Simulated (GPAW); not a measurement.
**1 ML Ni on Au(111), fcc site, 2 substrate layers: cost and accuracy of all numerical settings together**

Two starts of 1 ML Ni on Au(111), fcc site, 2 substrate layers are run at each rung of all numerical settings together. Which rung is enough?

Calculated with GPAW 26.7.0; revPBE; plane waves with GPAW's PAW setups, scalar-relativistic.

### Step 1. Set-up

The cell holds 3 atoms: 2 Au and 1 Ni. Cell: a = 2.878 Å, b = 2.878 Å, c = 18.451 Å, α = 90.0°, β = 90.0°, γ = 120.0°. pseudomorphic film on the substrate's lattice, hard-sphere layer spacings, unrelaxed, 14 A of vacuum. Vacuum lies along c.

### Step 2. Rung 1 (280 eV, mesh 6×6×1), start ferro +

Several settings change at once from rung to rung, from a quick look to a careful run; the headings and inputs name them.

Contents of order1.py:

```python
import json
import numpy as np
from ase import Atoms
from ase.parallel import paropen, parprint
from gpaw import GPAW

atoms = Atoms(['Au', 'Au', 'Ni'],
    cell=[[2.877925, 0.0, 0.0],
         [-1.438962, 2.492356, 0.0],
         [0.0, 0.0, 18.451249]],
    scaled_positions=[[0.0, 0.0, 0.379378],
         [0.666667, 0.333333, 0.506731],
         [0.333333, 0.666667, 0.620622]],
    pbc=True,
    magmoms=[0.0, 0.0, 1.0])
atoms.calc = GPAW(mode={'name': 'pw', 'ecut': 280},
    xc='revPBE',
    kpts={'size': (6, 6, 1), 'gamma': True},
    occupations={'name': 'fermi-dirac', 'width': 0.2},
    convergence={'density': 1e-05, 'energy': 1e-05},
    maxiter=200,
    symmetry={'tolerance': 1e-4},
    txt='order1.txt')
e = atoms.get_potential_energy(force_consistent=True)
res = {'free_energy': e, 'energy_sigma0': atoms.get_potential_energy(), 'fermi_energy': atoms.calc.get_fermi_level()}
res['moments'] = atoms.get_magnetic_moments().tolist()
res['total'] = atoms.get_magnetic_moment()
parprint('site moments (muB):', np.round(res['moments'], 3))
parprint(f"total moment: {res['total']:.3f} muB")
parprint(f'free energy: {e:.6f} eV')
atoms.calc.write('order1.gpw')
with paropen('results.json', 'w') as f:
    json.dump(res, f)
```

Command:

```bash
$ OMP_NUM_THREADS=1 mpirun -n 4 gpaw python order1.py > order1.log
```

Numbers of over 12 decimals in the logs are rounded to 6 here.

Output:

```text
site moments (muB): [ 0.001 -0.003  0.614]
total moment: 0.576 muB
free energy: -10.496595 eV

--- order1.txt ---
Input parameters:
  mode=PW(ecut=280),
  convergence={'density': 1e-05, 'energy': 1e-05},
  kpts=MonkhorstPack(size=(6, 6, 1), gamma=True),
  maxiter=200,
  occupations=Occupations(name='fermi-dirac', width=0.2),
  symmetry=Symmetry(tolerance=0.0001),
  xc=XC(name='revPBE')

Diagonalizing LCAO Hamiltonian
Converting LCAO to pw mode

        Ni

           Au

       Au

Atoms  # Å, Bohr magnetons
|   | symbol |         x |        y |         z |    initial magnetic moments |
|---|--------|-----------|----------|-----------|-----------------------------|
| 0 |     Au |  0.000000 | 0.000000 |  6.999998 | ( 0.0000,  0.0000,  0.0000) |
| 1 |     Au |  1.438964 | 0.830785 |  9.349820 | ( 0.0000,  0.0000,  0.0000) |
| 2 |     Ni | -0.000001 | 1.661571 | 11.451251 | ( 0.0000,  0.0000,  1.0000) |

Unit cell  # Å
| periodic |         x |        y |         z |   lengths |     angles |
|----------|-----------|----------|-----------|-----------|------------|
|      yes |  2.877925 | 0.000000 |  0.000000 |  2.877925 |  90.000000 |
|      yes | -1.438962 | 2.492356 |  0.000000 |  2.877925 |  90.000000 |
|      yes |  0.000000 | 0.000000 | 18.451249 | 18.451249 | 119.999993 |

Number of symmetries: 6

BZ-sampling:
  Number of BZ points: 36
  Number of IBZ points: 7

  Monkhorst-Pack size: [6, 6, 1]
  Monkhorst-Pack shift: [0.083333, 0.083333, 0.0]

Plane wave coefficients: 1423
Cutoff: 280.0 eV

Spin-components: 2 (collinear spins)
Bands:           28
Projectors:      18
Spin-degeneracy: 1
Datatype:        complex128

Parallelization:
  kpt:    4
  domain: 1
  band:   1

Density:
  Valence electrons: 38.0
  Components: 2
  Grid points: [12 12 72]
  Charge: 0.0  # |e|

Potential:
  Grid points: [12 12 72]

[... setups left out ...]
Reference energy: -1074589.552178  # eV

eigensolver:
  PPCG
  Converge bands: occupied
  niter=2

density mixing:
  MSR1-Mixer
  Pratt-step length: 0.05
  Maximum mixing coefficient: 0.75
  Old densities: 10
  SVD Regularization: 0.005
  Good broyden scale: 1.0
  Trust region scale: 1.0
  Backstep threshold: 4.0
  History deletion threshold: 6.0
  Fourier metric: weight=20.0, sigma=0.015

occupation numbers:
  Fermi-Dirac:
    width: 0.2000  # eV

poisson solver:
  ecut: 2240.0  # eV

xc functional:
  name: revPBE with 2 nearest neighbor stencil

convergence criteria:
- Maximum integral of absolute [dens]ity change: 1e-05 electrons / valence electron
- Maximum [total energy] change in last 3 cyles: 1e-05 eV / valence electron
- Maximum integral of absolute [eigenst]ate change: 4e-08 eV^2 / valence electron
maximum number of iterations: 200

SCF iterations
|iter     |      energy | eigst |  dens |  magmom |
|---------|-------------|-------|-------|---------|
|iter:   1|       0s |  -15.662528 | -0.15 |       |  +1.0004|
|iter:   2|       1s |  -11.110435 | -1.19 | -0.86 |  +0.9526|
|iter:   3|       1s |  -10.629578 | -2.06 | -1.11 |  +0.9228|
|iter:   4|       1s |  -10.361559 | -2.15 | -1.23 |  +0.8565|
|iter:   5|       2s |  -10.433747 | -2.40 | -1.52 |  +0.8283|
|iter:   6|       2s |  -10.288866 | -2.56 | -1.47 |  +0.7742|
|iter:   7|       2s |  -10.292968 | -3.60 | -1.94 |  +0.7512|
|iter:   8|       2s |  -10.312819 | -3.73 | -2.02 |  +0.6959|
|iter:   9|       3s |  -10.292414 | -3.61 | -2.01 |  +0.6465|
|iter:  10|       3s |  -10.292079 | -5.12 | -2.90 |  +0.6294|
|iter:  11|       3s |  -10.293357 | -5.01 | -3.10 |  +0.5961|
|iter:  12|       4s |  -10.292608 | -4.91 | -3.01 |  +0.5809|
|iter:  13|       4s |  -10.291352 | -5.35 | -3.19 |  +0.5793|
|iter:  14|       4s |  -10.291936 | -5.87 | -3.49 |  +0.5771|
|iter:  15|       5s |  -10.291830 | -6.42 | -3.68 |  +0.5764|
|iter:  16|       5s |  -10.291590c| -6.92 | -3.88 |  +0.5760|
|iter:  17|       5s |  -10.291655c| -7.93c| -4.25 |  +0.5760|
|iter:  18|       5s |  -10.291634c| -7.76c| -4.54 |  +0.5762|
|iter:  19|       6s |  -10.291624c| -7.84c| -5.03c|  +0.5762|

Converged in 19 steps
Energy contributions relative to reference atoms: (reference = -1074589.552178)

Energy contributions:
  Kinetic:          -5.920585
  Coulomb:           4.227498
  Zero:              0.924005
  External:          0.000000
  Xc:               -9.317571
  Entropy:          -0.409941
  Spinorbit:         0.000000
  ----------------------------
  Free energy:     -10.496595
  Extrapolated:    -10.291624

dipole moment: (-3.561285, -9.300107, 0.010812)  # |e|*Ang

Total magnetic moment: (0.000000, 0.000000, 0.576223)

Local magnetic moments
|        x |        y |         z |
|----------|----------|-----------|
| 0.000000 | 0.000000 |  0.001281 |  # Au   0
| 0.000000 | 0.000000 | -0.003422 |  # Au   1
| 0.000000 | 0.000000 |  0.614436 |  # Ni   2

Fermi level: 0.150
Eigenvalues  # (at kpt = [0.000, 0.000, 0.000])
| band index |      eig [eV] | occ [0-1] |      eig [eV] | occ [0-1] |
|------------|---------------|-----------|---------------|-----------|
|          0 |       -63.217 |     1.000 |       -62.493 |     1.000 |
|        ... |               |           |               |           |
|         13 |        -2.276 |     1.000 |        -2.251 |     1.000 |
|         14 |        -2.276 |     1.000 |        -2.251 |     1.000 |
|         15 |        -1.917 |     1.000 |        -1.694 |     1.000 |
|         16 |        -1.204 |     0.999 |        -0.616 |     0.979 |
|         17 |        -1.204 |     0.999 |        -0.616 |     0.979 |
|         18 |        -0.912 |     0.995 |        -0.581 |     0.975 |
|         19 |        -0.630 |     0.980 |        -0.017 |     0.698 |
|         20 |        -0.630 |     0.980 |        -0.017 |     0.698 |
|         21 |         0.816 |     0.035 |         0.813 |     0.035 |
|         22 |         4.440 |     0.000 |         4.449 |     0.000 |
|         23 |         5.152 |     0.000 |         5.156 |     0.000 |
|         24 |         5.865 |     0.000 |         5.881 |     0.000 |
|         25 |         8.179 |     0.000 |         8.187 |     0.000 |
|         26 |         8.437 |     0.000 |         8.454 |     0.000 |
|         27 |        11.765 |     0.000 |        11.767 |     0.000 |

No gap
No difference between direct/indirect transitions
```

The job ended after 10 s (4 MPI ranks of Intel Xeon Platinum 8375C at 2.90GHz (Ice Lake), shared host; peak memory 0.71 GiB; 38 s of CPU time).

Spin moment in the augmentation sphere by atom:

| atom | spin moment in the augmentation sphere (μB) |
| --- | --- |
| Au1 | 0.001 |
| Au2 | -0.003 |
| Ni3 | 0.614 |

This step gave:

```yaml
magnetization: 0.5762 μB
final_state: ferromagnetic
```

After 19 cycles the largest moment stands at 0.614 μB.

### Step 3. Rung 1 (280 eV, mesh 6×3×1), start antiferro q=(0,1/2,0) +-

The second start gives the energy difference between the two end states, the quantity that is followed up the ladder. Its q is in fractions of the reciprocal vectors of the first run's cell.

Contents of order2.py:

```python
import json
import numpy as np
from ase import Atoms
from ase.parallel import paropen, parprint
from gpaw import GPAW

atoms = Atoms(['Au', 'Au', 'Au', 'Au', 'Ni', 'Ni'],
    cell=[[2.877925, 0.0, 0.0],
         [-2.877924, 4.984712, 0.0],
         [0.0, 0.0, 18.451249]],
    scaled_positions=[[0.0, 0.0, 0.379378],
         [0.0, 0.5, 0.379378],
         [0.666667, 0.1666665, 0.506731],
         [0.666667, 0.6666665, 0.506731],
         [0.333333, 0.3333335, 0.620622],
         [0.333333, 0.8333335, 0.620622]],
    pbc=True,
    magmoms=[0.0, 0.0, 0.0, 0.0, 1.0, -1.0])
atoms.calc = GPAW(mode={'name': 'pw', 'ecut': 280},
    xc='revPBE',
    kpts={'size': (6, 3, 1), 'gamma': True},
    occupations={'name': 'fermi-dirac', 'width': 0.2},
    convergence={'density': 1e-05, 'energy': 1e-05},
    maxiter=200,
    symmetry={'tolerance': 1e-4},
    txt='order2.txt')
e = atoms.get_potential_energy(force_consistent=True)
res = {'free_energy': e, 'energy_sigma0': atoms.get_potential_energy(), 'fermi_energy': atoms.calc.get_fermi_level()}
res['moments'] = atoms.get_magnetic_moments().tolist()
res['total'] = atoms.get_magnetic_moment()
parprint('site moments (muB):', np.round(res['moments'], 3))
parprint(f"total moment: {res['total']:.3f} muB")
parprint(f'free energy: {e:.6f} eV')
atoms.calc.write('order2.gpw')
with paropen('results.json', 'w') as f:
    json.dump(res, f)
```

Command:

```bash
$ OMP_NUM_THREADS=1 mpirun -n 4 gpaw python order2.py > order2.log
```

Output:

```text
AssertionError: {'density': np.True_, 'energy': np.True_, 'eigenstates': True}

--- order2.txt ---
Input parameters:
  mode=PW(ecut=280),
  convergence={'density': 1e-05, 'energy': 1e-05},
  kpts=MonkhorstPack(size=(6, 3, 1), gamma=True),
  maxiter=200,
  occupations=Occupations(name='fermi-dirac', width=0.2),
  symmetry=Symmetry(tolerance=0.0001),
  xc=XC(name='revPBE')

Diagonalizing LCAO Hamiltonian
Converting LCAO to pw mode

          Ni
            Ni

             Au
               Au

         Au
           Au

Atoms  # Å, Bohr magnetons
|   | symbol |         x |        y |         z |    initial magnetic moments |
|---|--------|-----------|----------|-----------|-----------------------------|
| 0 |     Au |  0.000000 | 0.000000 |  6.999998 | ( 0.0000,  0.0000,  0.0000) |
| 1 |     Au | -1.438962 | 2.492356 |  6.999998 | ( 0.0000,  0.0000,  0.0000) |
| 2 |     Au |  1.438964 | 0.830785 |  9.349820 | ( 0.0000,  0.0000,  0.0000) |
| 3 |     Au |  0.000002 | 3.323141 |  9.349820 | ( 0.0000,  0.0000,  0.0000) |
| 4 |     Ni | -0.000001 | 1.661571 | 11.451251 | ( 0.0000,  0.0000,  1.0000) |
| 5 |     Ni | -1.438963 | 4.153927 | 11.451251 | ( 0.0000,  0.0000, -1.0000) |

Number of symmetries: 1

BZ-sampling:
  Number of BZ points: 18
  Number of IBZ points: 10

  Monkhorst-Pack size: [6, 3, 1]
  Monkhorst-Pack shift: [0.083333, 0.0, 0.0]

Plane wave coefficients: 2846
Cutoff: 280.0 eV

Spin-components: 2 (collinear spins)
Bands:           50
Projectors:      36
Spin-degeneracy: 1
Datatype:        complex128

Parallelization:
  kpt:    4
  domain: 1
  band:   1

Density:
  Valence electrons: 76.0
  Components: 2
  Grid points: [12 24 72]
  Charge: 0.0  # |e|

Potential:
  Grid points: [12 24 72]

[... setups left out ...]
Reference energy: -2149179.104356  # eV

convergence criteria:
- Maximum integral of absolute [dens]ity change: 1e-05 electrons / valence electron
- Maximum [total energy] change in last 3 cyles: 1e-05 eV / valence electron
- Maximum integral of absolute [eigenst]ate change: 4e-08 eV^2 / valence electron
maximum number of iterations: 200

SCF iterations
|iter     |      energy | eigst |  dens |  magmom |
|---------|-------------|-------|-------|---------|
|iter:   1|       0s |  -31.290950 | +0.01 |       |  +0.0000|
|iter:   2|       1s |  -22.170737 | -0.74 | -0.86 |  +0.0000|
|iter:   3|       2s |  -21.166511 | -1.54 | -1.11 |  +0.0000|
|iter:   4|       3s |  -20.657435 | -1.73 | -1.25 |  -0.0000|
|iter:   5|       4s |  -20.712481 | -2.02 | -1.51 |  +0.0000|
|iter:   6|       5s |  -20.515949 | -2.36 | -1.55 |  -0.0000|
|iter:   7|       6s |  -20.574165 | -2.97 | -1.95 |  +0.0000|
|iter:   8|       7s |  -20.566881 | -3.40 | -1.95 |  -0.0000|
|iter:   9|       8s |  -20.533880 | -3.31 | -2.14 |  +0.0000|
|iter:  10|       9s |  -20.543076 | -3.69 | -2.56 |  -0.0000|
[... 37 iterations left out ...]
|iter:  48|      46s |  -20.541091 | -6.42 | -4.09 |  -0.0043|
|iter:  49|      47s |  -20.539804 | -6.86 | -4.41 |  -0.0044|
|iter:  50|      48s |  -20.540317 | -7.49c| -4.69 |  -0.0049|
|iter:  51|      49s |  -20.539217 | -7.86c| -4.78 |  -0.0030|
|iter:  52|      50s |  -20.539386 | -7.81c| -4.94 |  -0.0014|
|iter:  53|      51s |  -20.541054 | -7.63c| -5.04c|  -0.0029|
|iter:  54|      52s |  -20.541868 | -7.76c| -4.68 |  -0.0025|
|iter:  55|      53s |  -20.541365 | -8.13c| -4.93 |  -0.0016|
|iter:  56|      54s |  -20.542205 | -7.80c| -4.99 |  -0.0012|
|iter:  57|      55s |  -20.541891 | -8.28c| -4.93 |  -0.0012|
```

The job ended after 72 s (4 MPI ranks; peak memory 0.91 GiB).

The run ended with an error.

The program's message: “AssertionError: {'density': np.True_, 'energy': np.True_, 'eigenstates': True}”

### Step 4. Rung 2 (380 eV, mesh 6×6×1), start ferro +

order1.py is the script of step 2 with these lines changed:

```diff
@@ -15,6 +15,6 @@
     magmoms=[0.0, 0.0, 1.0])
-atoms.calc = GPAW(mode={'name': 'pw', 'ecut': 280},
+atoms.calc = GPAW(mode={'name': 'pw', 'ecut': 380},
     xc='revPBE',
     kpts={'size': (6, 6, 1), 'gamma': True},
-    occupations={'name': 'fermi-dirac', 'width': 0.2},
+    occupations={'name': 'fermi-dirac', 'width': 0.15},
     convergence={'density': 1e-05, 'energy': 1e-05},
```

Command:

```bash
$ OMP_NUM_THREADS=1 mpirun -n 4 gpaw python order1.py > order1.log
```

Output:

```text
site moments (muB): [ 0.    -0.011  0.632]
total moment: 0.579 muB
free energy: -10.723155 eV

--- order1.txt ---
Input parameters:
  mode=PW(ecut=380),
  convergence={'density': 1e-05, 'energy': 1e-05},
  kpts=MonkhorstPack(size=(6, 6, 1), gamma=True),
  maxiter=200,
  occupations=Occupations(name='fermi-dirac', width=0.15),
  symmetry=Symmetry(tolerance=0.0001),
  xc=XC(name='revPBE')

Diagonalizing LCAO Hamiltonian
[...]
|         15 |        -1.886 |     1.000 |        -1.672 |     1.000 |
|         16 |        -1.181 |     1.000 |        -0.569 |     0.992 |
[...]
|         24 |         5.904 |     0.000 |         5.920 |     0.000 |
|         25 |         8.207 |     0.000 |         8.216 |     0.000 |
|         26 |         8.452 |     0.000 |         8.471 |     0.000 |
|         27 |        11.785 |     0.000 |        11.787 |     0.000 |

No gap
No difference between direct/indirect transitions

[key lines of the parts left out:]
Free energy:     -10.723155
Converged in 18 steps
dipole moment: (-3.556134, -9.291016, 0.008563)  # |e|*Ang
Fermi level: 0.148
```

Run time: 9.7 s. Hardware: 4 MPI ranks; peak memory 0.78 GiB.

Numbers from this step:

| Item | Value |
| --- | --- |
| magnetization | 0.5790 μB |
| final state | ferromagnetic |
| largest moment | 0.6316 μB |

The largest moment moves by +0.02 μB from rung 1, at 0.99 times its CPU time.

### Step 5. Rung 2 (380 eV, mesh 6×3×1), start antiferro q=(0,1/2,0) +-

order2.py is the script of step 3 with these lines changed:

```diff
@@ -18,6 +18,6 @@
     magmoms=[0.0, 0.0, 0.0, 0.0, 1.0, -1.0])
-atoms.calc = GPAW(mode={'name': 'pw', 'ecut': 280},
+atoms.calc = GPAW(mode={'name': 'pw', 'ecut': 380},
     xc='revPBE',
     kpts={'size': (6, 3, 1), 'gamma': True},
-    occupations={'name': 'fermi-dirac', 'width': 0.2},
+    occupations={'name': 'fermi-dirac', 'width': 0.15},
     convergence={'density': 1e-05, 'energy': 1e-05},
```

Command:

```bash
$ OMP_NUM_THREADS=1 mpirun -n 4 gpaw python order2.py > order2.log
```

Output:

```text
gpaw.KohnShamConvergenceError

--- order2.txt ---
Input parameters:
  mode=PW(ecut=380),
  convergence={'density': 1e-05, 'energy': 1e-05},
  kpts=MonkhorstPack(size=(6, 3, 1), gamma=True),
  maxiter=200,
  occupations=Occupations(name='fermi-dirac', width=0.15),
  symmetry=Symmetry(tolerance=0.0001),
  xc=XC(name='revPBE')

Diagonalizing LCAO Hamiltonian
Converting LCAO to pw mode

          Ni
            Ni

             Au
               Au

         Au
           Au

Atoms  # Å, Bohr magnetons
|   | symbol |         x |        y |         z |    initial magnetic moments |
[...]
|iter:   2|       1s |  -22.824623 | -0.67 | -0.87 |  +0.0000|
|iter:   3|       3s |  -21.668756 | -1.37 | -1.09 |  +0.0000|
|iter:   4|       5s |  -21.359555 | -1.66 | -1.30 |  -0.0000|
|iter:   5|       7s |  -21.137451 | -1.62 | -1.43 |  +0.0005|
|iter:   6|       8s |  -21.438110 | -2.10 | -1.86 |  -0.0102|
[...]
[... 180 iterations left out ...]
[...]
|iter: 197|     330s |  -21.058827 | -3.00 | -3.06 |  +0.1591|
|iter: 198|     331s |  -21.114109 | -3.57 | -1.83 |  +0.1554|
|iter: 199|     334s |  -22.338862 | -2.12 | -2.24 |  +0.1542|
|iter: 200|     336s |  -21.618417 | -2.83 | -1.68 |  +0.1539|
```

Run time: 5.9 min. Hardware: 4 MPI ranks; peak memory 1.1 GiB.

The run stopped without converging, so none of its numbers is a property of the system.

A smaller mixing step or another start is the usual next try.

### Step 6. Rung 3 (500 eV, mesh 10×10×1), start ferro +

order1.py is the script of step 4 with these lines changed:

```diff
@@ -15,6 +15,6 @@
     magmoms=[0.0, 0.0, 1.0])
-atoms.calc = GPAW(mode={'name': 'pw', 'ecut': 380},
+atoms.calc = GPAW(mode={'name': 'pw', 'ecut': 500},
     xc='revPBE',
-    kpts={'size': (6, 6, 1), 'gamma': True},
-    occupations={'name': 'fermi-dirac', 'width': 0.15},
+    kpts={'size': (10, 10, 1), 'gamma': True},
+    occupations={'name': 'fermi-dirac', 'width': 0.1},
     convergence={'density': 1e-05, 'energy': 1e-05},
```

Command:

```bash
$ OMP_NUM_THREADS=1 mpirun -n 4 gpaw python order1.py > order1.log
```

Output:

```text
site moments (muB): [-0.004 -0.016  0.702]
total moment: 0.630 muB
free energy: -10.772492 eV

--- order1.txt ---
Input parameters:
  mode=PW(ecut=500),
  convergence={'density': 1e-05, 'energy': 1e-05},
  kpts=MonkhorstPack(size=(10, 10, 1), gamma=True),
  maxiter=200,
  occupations=Occupations(name='fermi-dirac', width=0.1),
  symmetry=Symmetry(tolerance=0.0001),
  xc=XC(name='revPBE')

Diagonalizing LCAO Hamiltonian
[...]
|         15 |        -1.901 |     1.000 |        -1.659 |     1.000 |
|         16 |        -1.295 |     1.000 |        -0.598 |     0.999 |
[...]
|         24 |         5.938 |     0.000 |         5.949 |     0.000 |
|         25 |         8.227 |     0.000 |         8.226 |     0.000 |
|         26 |         8.478 |     0.000 |         8.483 |     0.000 |
|         27 |        11.808 |     0.000 |        11.800 |     0.000 |

No gap
No difference between direct/indirect transitions

[key lines of the parts left out:]
Free energy:     -10.772492
Converged in 20 steps
dipole moment: (-3.564352, -9.295146, 0.013506)  # |e|*Ang
Fermi level: 0.068
```

Elapsed: 21 s, on 4 MPI ranks; peak memory 0.89 GiB; 84 s of CPU time.

This step gave:

```yaml
magnetization: 0.6301 μB
final_state: ferromagnetic
largest_moment: 0.7018 μB
```

The largest moment moves by +0.07 μB from rung 2, at 2.2 times its CPU time.

(Continued in part 2 of 2.)

[Logs and program files are shortened in this print: banners, set-up blocks, solver, clock and traceback lines can be left out without a mark of their own.]

[Logs are printed without paths, hosts, clocks, repeated set-up lines and the standing remarks that a program may print on its own settings, such as how far it seeks lower states.]

[Hosts, paths, dates, database ids (printed as entryN), source tags and the programs' standing remarks are cut or masked in the printed files.]

[Where a cell is said to come from a database of computed structures, the database is the Materials Project.]
